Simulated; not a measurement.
# K2MoF6 (started from the K2PtCl6 type) (Fm-3m): how robust is the cRPA U?

What does U in K2MoF6 (started from the K2PtCl6 type) (Fm-3m) depend on besides the window?

Calculated with an electronic-structure code; constrained RPA on PBE, plane waves, PAW.

The structure was built from a prototype and need not be the compound's stable phase.

## Step 1: The structure

The structure is cubic, space group Fm-3m (No. 225). Conventional cell: a = 8.592 Å, b = 8.592 Å, c = 8.592 Å, α = 90.00°, β = 90.00°, γ = 90.00°. Nearest to K lie 12 F at 3.04 Å. Nearest to Mo lie 6 F at 1.97 Å. Nearest to F lie 1 Mo at 1.97 Å and 4 K at 3.04 Å. Farther neighbours and most contacts between anions are not listed.

The structure was relaxed with PBE. The structure type comes from a generator and need not be one that this composition takes. The structure was generated from a model, not taken from a measurement. The runs that relaxed it are not among those shown. The program's search for lower electronic states was switched off, so nothing shows that the state found is the lowest. The default PAW set here is soft_2. Its files were made with PBE.

## Step 2: Base: Mo t2g, bands v1 to c2, 4×4×4 mesh, medium accuracy

Constrained RPA screens the interaction with every transition except those inside the target bands, which a later many-body model would treat itself.

Contents of input.yaml:

```yaml
crystal:
  lattice:
    - [4.29597535, 0.0, 4.29597535]
    - [4.29597535, 4.29597535, 0.0]
    - [0.0, 4.29597535, 4.29597535]
  atoms:
    - { symbol: K, position: [0.25, 0.25, 0.25] }
    - { symbol: K, position: [0.75, 0.75, 0.75] }
    - { symbol: Mo, position: [0.0, 0.0, 0.0] }
    - { symbol: F, position: [0.228923695, 0.228923695, 0.771076305] }
    - { symbol: F, position: [0.771076305, 0.771076305, 0.228923695] }
    - { symbol: F, position: [0.228923695, 0.771076305, 0.228923695] }
    - { symbol: F, position: [0.771076305, 0.228923695, 0.771076305] }
    - { symbol: F, position: [0.771076305, 0.228923695, 0.228923695] }
    - { symbol: F, position: [0.228923695, 0.771076305, 0.771076305] }
kpoints:
  mp_grid: { grid: [8, 8, 8] }
hamiltonian:
  xc: pbe
scf:
  occupations: { method: gaussian, width: 0.08 }
  n_extra_bands: 19
  max_iter: 150
  lower_state_search: "off"
output:
  crpa:
    kmesh: [4, 4, 4]
    target_bands: [v1, c2]
    projections: [{ species: Mo, l: d, shell: 4, orbitals: [dxz, dyz, dxy] }]
  local_orbitals:
    kmesh: [8, 8, 8]
    orbitals: [{ species: Mo, l: d, shell: 4, orbitals: [dxz, dyz, dxy] }]
    window: { bands: [v1, c2] }
    seedname: lo
```

On the command line:

```console
dft run input.yaml --threads 4 --pin off --max-ram 14745MiB --backend cpu --events-out ev --progress --plain --runs-dir out
```

Numbers of over 12 decimals in the logs are rounded to 6 here.

The log of the run:

```text
scf.n_extra_bands = 19 over 37 filled bands (N_el = 74.0): the run solves 56 bands
Engine: dft, aarch64-unknown-linux-gnu
Pseudopotentials: kind: paw
Pseudopotential: K, paw, valence charge 9, recommended cutoff 420 eV (normal), K.paw
Pseudopotential: Mo, paw, valence charge 14, recommended cutoff 420 eV (normal), Mo.paw
Pseudopotential: F, paw, valence charge 7, recommended cutoff 420 eV (normal), F.paw
Functional definition: PBE
  parameter kappa = 0.804
  parameter beta = 0.066725
  exchange = pbe_x(kappa = kappa, mu = beta*pi^2/3)
  correlation = pbe_c(beta = beta)
Crystal: 9 atoms, lattice volume = 158.568 Å³
Basis set: ecut = 420 eV, 3119 PW (Γ)
Bands: 56, of which v1, the nominal top of the filled ones, is band 37 counted from 1 (36 counted from 0)
Symmetry: 48 space group operations
Space group: Fm-3m (ITA 225), of the structure as read, at distance tolerance 5.4e-5 Å
k-points: 29 of 512
Non-local potential: K, projectors of the file, l = 0: 3, l = 1: 2, l = 2: 2
Non-local potential: Mo, projectors of the file, l = 0: 3, l = 1: 2, l = 2: 2, l = 3: 1
Non-local potential: F, projectors of the file, l = 0: 2, l = 1: 2, l = 2: 1
PAW form: soft (Blöchl's): semilocal exchange-correlation on the pseudo side does not see the compensation charge
PAW one-centre angular grid: K, 110 points (default); XC on 64 Gauss nodes
PAW one-centre angular grid: Mo, 590 points (default); XC on 64 Gauss nodes
PAW one-centre angular grid: F, 110 points (default); XC on 64 Gauss nodes
Initial density: superposition of atomic densities (neutral atoms: chi_scale 0, normalization atom), corrected by the library's trained network
Initial wavefunctions: pseudopotential atomic-orbital guess
Functional: x = pbe(κ = 0.804, μ = 0.219515), c = pbe(β = 0.066725)
SCF iter   1: F=—  HF=-12888.444871 eV  |F-HF|=—  |Δ(HF+E_count)|=         —  Δρ=1.42e-3  dr2=6.43e-3  ethr=1.77e-3  ⟨swp⟩=5.4  Hψ=6393  notcnv=0  defer=222
preconditioner: auto → LDOS  [metal: Δε(μ)=0.004 eV  Ē_g=16.971 eV  σ=0.080 eV  W_gap=0.03  n_scr=26 (ndim 8)  ℏωp=23.2 eV  f_vac=0.201  D(μ)=32.30/eV (n_scr^D=608)  β→1.0]
SCF iter   2: F=—  HF=-12888.447865 eV  |F-HF|=—  |Δ(HF+E_count)|=   2.99e-3  Δρ=1.02e-3  dr2=3.03e-3  ethr=8.69e-6  ⟨swp⟩=2.1  Hψ=2682  notcnv=0  defer=274
SCF iter   3: F=—  HF=-12888.447821 eV  |F-HF|=—  |Δ(HF+E_count)|=   4.43e-5  Δρ=9.69e-4  dr2=2.60e-3  ethr=4.10e-6  ⟨swp⟩=1.0  Hψ=1323  notcnv=0  defer=274
SCF iter   4: F=—  HF=-12888.447705 eV  |F-HF|=—  |Δ(HF+E_count)|=   1.15e-4  Δρ=9.33e-4  dr2=2.25e-3  ethr=3.52e-6  ⟨swp⟩=1.0  Hψ=1323  notcnv=0  defer=274
SCF iter   5: F=—  HF=-12888.447518 eV  |F-HF|=—  |Δ(HF+E_count)|=   1.87e-4  Δρ=8.02e-4  dr2=1.44e-3  ethr=3.04e-6  ⟨swp⟩=1.0  Hψ=1323  notcnv=0  defer=274
SCF iter   6: F=—  HF=-12888.447250 eV  |F-HF|=—  |Δ(HF+E_count)|=   2.68e-4  Δρ=4.15e-4  dr2=2.42e-4  ethr=1.95e-6  ⟨swp⟩=2.0  Hψ=1385  notcnv=0  defer=274
SCF iter   7: F=—  HF=-12888.447220 eV  |F-HF|=—  |Δ(HF+E_count)|=   3.00e-5  Δρ=7.56e-5  dr2=5.26e-6  ethr=3.27e-7  ⟨swp⟩=2.0  Hψ=1825  notcnv=0  defer=274
SCF iter   8: F=—  HF=-12888.447224 eV  |F-HF|=—  |Δ(HF+E_count)|=   3.69e-6  Δρ=1.25e-5  dr2=1.95e-7  ethr=7.11e-9  ⟨swp⟩=2.0  Hψ=2327  notcnv=0  defer=274
SCF iter   9: F=-12888.447224 eV  HF=-12888.447224 eV  |F-HF|=1.11e-8  |Δ(HF+E_count)|=   8.77e-9  Δρ=1.88e-6  dr2=3.64e-9  ethr=1.35e-10  ⟨swp⟩=9.6  Hψ=6977  notcnv=0
SCF 1 converged in 9 iterations: F = -12888.447224 eV  dr2 = 3.64e-9
[...]
NSCF: frozen V_eff on 32 k-points
NSCF: frozen V_eff on 8 k-points
[...]
cRPA screening: q 1/64
cRPA screening: q 2/64
cRPA screening: q 10/64 (q-point 3)
cRPA screening: q 14/64 (q-point 6)
cRPA screening: q 20/64 (q-point 7)
cRPA screening: q 44/64 (q-point 8)
cRPA screening: q 56/64 (q-point 11)
cRPA screening: q 59/64 (q-point 28)
SCF converged after 9 iterations
Free energy (F): -12888.447224 eV
Harris-Foulkes:  -12888.447224 eV  (|F-HF|=1.11e-8)
Internal energy: -12888.343878 eV  (E = F + TS)
E sigma→0 (E₀):  -12888.395551 eV
Entropy (-TS):   -0.103346 eV (-11.483 meV/atom)
Fermi energy:    5.431689 eV
--- Per-component energies (eV) ---
  E_band       = -755.666357
  E_kinetic    = 2181.945544
  E_local      = -7107.558290  (includes V_loc(G=0)·N_el)
  E_nonlocal   = 607.677143
  E_hartree    = 2663.285716
  E_xc         = -930.367445
  E_vxc        = -1169.147291  (∫ρ·V_xc dr)
  E_paw        = -5966.095703  (= ΣΔE_a)
  E_vpaw       = -595.168855  (= ΣTr[D̂ρ^β])
  E_aug_tail   = 0.012321  (compensation charges beyond the density's cutoff)
  E_ewald      = -4337.243164
  E_smearing   = -0.103346  (= −TS)
  E_closure    = -0.000000  (closes the sum)
  Σ components = -12888.447224   (vs F -12888.447224, Δ=0.00e0)
--- Band table (eV; the first three rows and the last of 29) ---
  k-point 0: bands = [... 33 lower, 0.4409, 0.4409, 0.4409, 5.3915, 5.3915, 5.3915, 7.7360, 9.0836, ... 15 higher]
  k-point 1: bands = [... 33 lower, 0.4204, 0.4204, 0.4284, 5.3989, 5.4031, 5.4031, 7.8953, 9.0680, ... 15 higher]
  k-point 2: bands = [... 33 lower, 0.3669, 0.3669, 0.3957, 5.4156, 5.4302, 5.4302, 8.3411, 9.0319, ... 15 higher]
  k-point 28: bands = [... 33 lower, 0.1565, 0.3158, 0.3158, 5.4618, 5.4618, 5.5349, 8.6479, 9.0540, ... 15 higher]
--- cRPA (band scheme, projected local orbitals): target bands 37..39 (1-based), 3 Wannier function(s), 4×4×4 mesh, 78 bands' worth read of 83 solved, ecut_chi 136.0 eV, v(q+G=0) probe_charge, pair densities all_electron ---
  bands read: the sum over 78 bands ends inside a degenerate multiplet in 11 slots, whose members it reads at an even weight; the widest, k=0: bands 77 to 79 (counted from 1) at 2/3 each
  χ-basis size per q: N_G = 537..588
  window electrons = 2.0000, filled by tetrahedron_uncorrected; constrained ε̄⁻¹(q = 0, 0) head = 0.493398; min gauge Gram eig = 0.7377
  Kanamori averages over each shell's own Wannier functions (sites counted from 0, functions from 1):
    Site 2, 4D, 3 of 5 d orbitals (Wannier functions 1, 2, 3; wannier90's mr 2, 3, 5):
      screened: U = 5.9574 eV, U' = 5.1935 eV, J = 0.3493 eV
      screened, to within: U = 2.4e-2 eV, U' = 2.4e-2 eV, J = 6.9e-4 eV
      bare: V = 13.0478 eV, V' = 11.9776 eV, J = 0.4791 eV
  Hermiticity witness max|P − P†| over intra, direct and exchange elements: 6.22e-15 eV (screened), 1.15e-25 eV (bare)
  Reality witness max|Im| over intra, direct and exchange elements: 1.56e-20 eV (screened), 3.11e-20 eV (bare)
```

Elapsed: 94 s, on 4 threads of Arm Neoverse V1, shared host; peak memory 1.1 GiB; 6.1 min of CPU time.

Reading the cycles: dr2 is the Hartree energy of the density residual (eV), the measure of convergence; HF is the Harris–Foulkes estimate of the energy, which meets the free energy F at convergence.

Numbers from this step:

| Item | Value |
| --- | --- |
| U | 5.957 eV |
| U prime (inter-orbital) | 5.194 eV |
| J | 0.3493 eV |
| bare V | 13.05 eV |
| bare J | 0.4791 eV |
| stated bound on U | 0.02304 eV |
| U over bare V | 0.4566 |
| electrons in the window | 2.000 |
| head of the constrained inverse dielectric matrix | 0.4934 |
| least eigenvalue of the projection's overlap | 0.7377 |
| target functions | 3 |
| bands in the sums | 78 |
| r.m.s. miss of the model bands | 2.36e-5 eV |
| width of the target bands | 0.1435 eV |
| weight of the projected orbitals in the window | 0.7481 |

On the Mo t2g shell, screening brings the on-site interaction from 13.0 eV down to U = 5.96 eV.

## Step 3: Changed: 2×2×2 mesh

input.yaml: that of step 2 with these lines changed.

```diff
@@ -26,9 +26,4 @@
   crpa:
-    kmesh: [4, 4, 4]
+    kmesh: [2, 2, 2]
     target_bands: [v1, c2]
     projections: [{ species: Mo, l: d, shell: 4, orbitals: [dxz, dyz, dxy] }]
-  local_orbitals:
-    kmesh: [8, 8, 8]
-    orbitals: [{ species: Mo, l: d, shell: 4, orbitals: [dxz, dyz, dxy] }]
-    window: { bands: [v1, c2] }
-    seedname: lo
```

The log of the run:

```text
[...]
Crystal: 9 atoms, lattice volume = 158.568 Å³
Basis set: ecut = 420 eV, 3119 PW (Γ)
Bands: 56, of which v1, the nominal top of the filled ones, is band 37 counted from 1 (36 counted from 0)
Symmetry: 48 space group operations
[...]
k-points: 29 of 512
[...]
SCF iter   1: F=—  HF=-12888.444871 eV  |F-HF|=—  |Δ(HF+E_count)|=         —  Δρ=1.42e-3  dr2=6.43e-3  ethr=1.77e-3  ⟨swp⟩=5.4  Hψ=6393  notcnv=0  defer=222
[...]
SCF iter   9: F=-12888.447224 eV  HF=-12888.447224 eV  |F-HF|=1.11e-8  |Δ(HF+E_count)|=   8.77e-9  Δρ=1.88e-6  dr2=3.64e-9  ethr=1.35e-10  ⟨swp⟩=9.6  Hψ=6977  notcnv=0
SCF 1 converged in 9 iterations: F = -12888.447224 eV  dr2 = 3.64e-9
[...]
NSCF: frozen V_eff on 3 k-points
[...]
cRPA screening: q 1/8
cRPA screening: q 2/8
cRPA screening: q 6/8 (q-point 4)
SCF converged after 9 iterations
Free energy (F): -12888.447224 eV
[...]
Internal energy: -12888.343878 eV  (E = F + TS)
E sigma→0 (E₀):  -12888.395551 eV
Entropy (-TS):   -0.103346 eV (-11.483 meV/atom)
Fermi energy:    5.431689 eV
[...]
--- Band table (eV; the first three rows and the last of 29) ---
  k-point 0: bands = [... 33 lower, 0.4409, 0.4409, 0.4409, 5.3915, 5.3915, 5.3915, 7.7360, 9.0836, ... 15 higher]
  k-point 1: bands = [... 33 lower, 0.4204, 0.4204, 0.4284, 5.3989, 5.4031, 5.4031, 7.8953, 9.0680, ... 15 higher]
  k-point 2: bands = [... 33 lower, 0.3669, 0.3669, 0.3957, 5.4156, 5.4302, 5.4302, 8.3411, 9.0319, ... 15 higher]
  k-point 28: bands = [... 33 lower, 0.1565, 0.3158, 0.3158, 5.4618, 5.4618, 5.5349, 8.6479, 9.0540, ... 15 higher]
[...]
χ-basis size per q: N_G = 537..588
[...]
Site 2, 4D, 3 of 5 d orbitals (Wannier functions 1, 2, 3; wannier90's mr 2, 3, 5):
      screened: U = 5.9992 eV, U' = 5.2353 eV, J = 0.3494 eV
      screened, to within: U = 2.3e-2 eV, U' = 2.3e-2 eV, J = 6.8e-4 eV
      bare: V = 13.1170 eV, V' = 12.0474 eV, J = 0.4792 eV
[...]
```

Elapsed: 16 s, on 4 threads; peak memory 0.79 GiB; 56 s of CPU time.

Numbers from this step:

| Quantity | Value |
| --- | --- |
| U | 5.999 eV |
| U prime (inter-orbital) | 5.235 eV |
| J | 0.3494 eV |
| bare V | 13.12 eV |
| bare J | 0.4792 eV |
| stated bound on U | 0.02239 eV |
| U over bare V | 0.4574 |
| electrons in the window | 2.000 |
| head of the constrained inverse dielectric matrix | 0.4927 |
| least eigenvalue of the projection's overlap | 0.7377 |
| target functions | 3 |
| bands in the sums | 78 |
| width of the target bands | 0.1435 eV |
| weight of the projected orbitals in the window | 0.7481 |

On the Mo t2g shell, screening brings the on-site interaction from 13.1 eV down to U = 6.00 eV.

## Step 4: Changed: accuracy high

input.yaml: that of step 3 with these lines changed.

```diff
@@ -26,4 +26,5 @@
   crpa:
-    kmesh: [2, 2, 2]
+    kmesh: [4, 4, 4]
     target_bands: [v1, c2]
     projections: [{ species: Mo, l: d, shell: 4, orbitals: [dxz, dyz, dxy] }]
+    accuracy: high
```

The log of the run:

```text
[...]
Crystal: 9 atoms, lattice volume = 158.568 Å³
Basis set: ecut = 420 eV, 3119 PW (Γ)
Bands: 56, of which v1, the nominal top of the filled ones, is band 37 counted from 1 (36 counted from 0)
Symmetry: 48 space group operations
[...]
k-points: 29 of 512
[...]
k-point 28: bands = [... 33 lower, 0.1565, 0.3158, 0.3158, 5.4618, 5.4618, 5.5349, 8.6479, 9.0540, ... 15 higher]
[...]
χ-basis size per q: N_G = 537..588
[...]
Site 2, 4D, 3 of 5 d orbitals (Wannier functions 1, 2, 3; wannier90's mr 2, 3, 5):
      screened: U = 5.9571 eV, U' = 5.1932 eV, J = 0.3495 eV
      screened, to within: U = 7.5e-4 eV, U' = 7.5e-4 eV, J = 4.3e-5 eV
      bare: V = 13.0478 eV, V' = 11.9776 eV, J = 0.4791 eV
[...]
[key lines of the parts left out:]
SCF converged after 9 iterations
Free energy (F): -12888.447224 eV
Fermi energy:    5.431689 eV
```

The job ended after 2.6 min (4 threads; peak memory 1.1 GiB; 10 min of CPU time).

Numbers from this step:

- U: 5.957 eV
- U prime (inter-orbital): 5.193 eV
- J: 0.3495 eV
- bare V: 13.05 eV
- bare J: 0.4791 eV
- stated bound on U: 7.50e-4 eV
- U over bare V: 0.4566
- electrons in the window: 2.000
- head of the constrained inverse dielectric matrix: 0.4934
- least eigenvalue of the projection's overlap: 0.7377
- target functions: 3
- bands in the sums: 78
- width of the target bands: 0.1435 eV
- weight of the projected orbitals in the window: 0.7481

On the Mo t2g shell, screening brings the on-site interaction from 13.0 eV down to U = 5.96 eV.

## Step 5: Changed: smooth pair densities

input.yaml: that of step 4 with these lines changed.

```diff
@@ -29,2 +29,2 @@
     projections: [{ species: Mo, l: d, shell: 4, orbitals: [dxz, dyz, dxy] }]
-    accuracy: high
+    pair_densities: pseudo
```

The log of the run:

```text
[...]
Crystal: 9 atoms, lattice volume = 158.568 Å³
Basis set: ecut = 420 eV, 3119 PW (Γ)
Bands: 56, of which v1, the nominal top of the filled ones, is band 37 counted from 1 (36 counted from 0)
Symmetry: 48 space group operations
[...]
k-points: 29 of 512
[...]
χ-basis size per q: N_G = 537..588
[...]
Site 2, 4D, 3 of 5 d orbitals (Wannier functions 1, 2, 3; wannier90's mr 2, 3, 5):
      screened: U = 5.9681 eV, U' = 5.1929 eV, J = 0.3547 eV
      screened, to within: U = 1.9e-3 eV, U' = 1.9e-3 eV, J = 9.5e-5 eV
      screened, sum over states alone: U = 6.4373 eV, U' = 5.5253 eV, J = 0.4097 eV
      bare: V = 13.0478 eV, V' = 11.9776 eV, J = 0.4791 eV
[...]
[key lines of the parts left out:]
SCF converged after 9 iterations
Free energy (F): -12888.447224 eV
Fermi energy:    5.431689 eV
```

The job ended after 2.1 min (4 threads; peak memory 0.94 GiB).

Numbers from this step:

```
U                                                 : 5.968 eV
U prime (inter-orbital)                           : 5.193 eV
J                                                 : 0.3547 eV
bare V                                            : 13.05 eV
bare J                                            : 0.4791 eV
stated bound on U                                 : 0.001830 eV
U over bare V                                     : 0.4574
electrons in the window                           : 2.000
head of the constrained inverse dielectric matrix : 0.4936
least eigenvalue of the projection's overlap      : 0.7377
target functions                                  : 3
bands in the sums                                 : 78
width of the target bands                         : 0.1435 eV
weight of the projected orbitals in the window    : 0.7481
```

On the Mo t2g shell, screening brings the on-site interaction from 13.0 eV down to U = 5.97 eV.

## Step 6: Changed: spin-orbit coupling, which the program doesn't serve

This step: constrained RPA on PBE with spin-orbit coupling, plane waves, PAW.

input.yaml: that of step 5 with these lines changed.

```diff
@@ -24,2 +24,5 @@
   lower_state_search: "off"
+magnetization:
+  noncollinear: true
+  spin_orbit: true
 output:
@@ -29,2 +32 @@
     projections: [{ species: Mo, l: d, shell: 4, orbitals: [dxz, dyz, dxy] }]
-    pair_densities: pseudo
```

The log of the run:

```text
Error: output.crpa with magnetization.noncollinear: true — the cRPA pipeline runs scalar-band solve channels only (unpolarised or collinear) — spinor oscillator elements are not implemented; use a collinear or unpolarised deck, or drop the output.crpa: request
```

Run time: 0.03 s. Hardware: 4 threads; peak memory 0.033 GiB.

The input was rejected at the start.

The program's message: “Error: output.crpa with magnetization.noncollinear: true — the cRPA pipeline runs scalar-band solve channels only (unpolarised or collinear) — spinor oscillator elements are not implemented; use a col …”

The fault put into this input: spin-orbit coupling, which the program doesn't serve.

(Part 1 of 2 ends here.)

[Paths, hosts, dates, memory and timing lines, banners, echoed tables and standing remarks are left out of the program output.]

[Logs are printed without paths, hosts, clocks, repeated set-up lines and the standing remarks that a program may print on its own settings, such as how far it seeks lower states.]

[Runs of the session that timed out or met a known fault of the program may be left out.]

[Hosts, paths, dates, database ids (printed as entryN), source tags and the programs' standing remarks are cut or masked in the printed files.]
